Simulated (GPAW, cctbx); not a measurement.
# Reading charge transfer from structure factors

MgAgBr3, P6_3/mmc (no. 194), a = 7.1420 Å, b = 7.1420 Å, c = 6.5453 Å, α = 90.00°, β = 90.00°, γ = 120.00°.

| atom | mult. | x | y | z |
| --- | --- | --- | --- | --- |
| Ag1 | 2 | 2/3 | 1/3 | 1/4 |
| Br1 | 6 | 0.3374 | 0.1687 | 3/4 |
| Mg1 | 2 | 0 | 0 | 1/2 |

The cell comes from substitution in a known structure type and wasn't matched to any measured phase.

Absolute values of the static structure factors of the conventional cell from DFT (PBE, GPAW) against free spherical atoms, in electrons:

```csv
hkl,d (Å),free atoms,crystal
100,6.185,7.26,7.48
101,4.495,18.13,17.62
110,3.571,41.73,41.01
002,3.273,242.76,243.62
200,3.093,110.34,110.66
102,2.893,31.53,31.18
201,2.796,217.39,217.74
112,2.413,3.24,3.38
210,2.338,11.72,11.49
202,2.248,133.87,133.83
```

**Question.** Which way does charge move, and which reflections show it best?

Project each element's phase sum on the total phase. |F| rises if density moves to atoms that scatter in phase and falls if it moves to atoms that scatter against it; the rule is for low angles, since changes of shape take over beyond. Where all elements are in phase the terms compete, and the compactness of the donor's and the acceptor's density matters too.

| hkl | Ag in phase | Br in phase | Mg in phase | change (e) | (%) |
| --- | --- | --- | --- | --- | --- |
| 100 | -1.0 | +0.9 | +2.0 | +0.22 | +3.0 |
| 101 | +1.7 | -1.8 | 0.0 | -0.51 | -2.8 |
| 110 | +2.0 | -2.0 | +2.0 | -0.72 | -1.7 |
| 002 | +2.0 | +6.0 | -2.0 | +0.85 | +0.4 |
| 200 | +1.0 | +3.0 | -2.0 | +0.32 | +0.3 |
| 102 | +1.0 | -0.9 | +2.0 | -0.35 | -1.1 |
| 201 | +1.7 | +5.2 | 0.0 | +0.36 | +0.2 |
| 112 | +2.0 | -2.0 | -2.0 | +0.14 | +4.3 |

Low-angle reflections that set elements apart and change by more than 0.05 e: 100, 101, 110, 002, 200, 102, 201 and 112. The signs fit a gain of density on Br and a loss on Ag and Mg, apart from 112. The best witness is 100, +3.0 %, where Br enters with +0.9. The real-space density agrees: Voronoi charges Ag +0.43, Br -0.24, Mg +0.29 e. The shortest bond, Br–Mg, has Δρ = +0.05 e/Å³ at its midpoint.

Run times and hardware (MgAgBr3), on shared hosts:

| program | run | level | atoms | k-mesh | cutoff | hardware | wall time |
| --- | --- | --- | --- | --- | --- | --- | --- |
| GPAW | relaxation | PBE | 10 | 3×3×3 | 570 eV | 4 MPI ranks of Intel Xeon Platinum 8488C (Sapphire Rapids) | 5.3 min |
| GPAW | SCF and density | PBE | 10 | 3×3×3 | 450 eV | 4 MPI ranks of Intel Xeon Platinum 8488C (Sapphire Rapids) | 21 s |
| cctbx | structure factors | – | – | – | – | 1 thread of Intel Xeon Platinum 8488C (Sapphire Rapids) | 0.25 s |

Each time is that of one step. Some steps read the files of earlier runs, which need not all be listed here.

[Outputs are excerpts: Python notices, other lines and further rows are left out; steps that failed or that the build refused (PBEsol, TPSS) are not shown.]

[Logs are printed without paths, hosts, clocks, repeated set-up lines and the standing remarks that a program may print on its own settings, such as how far it seeks lower states.]
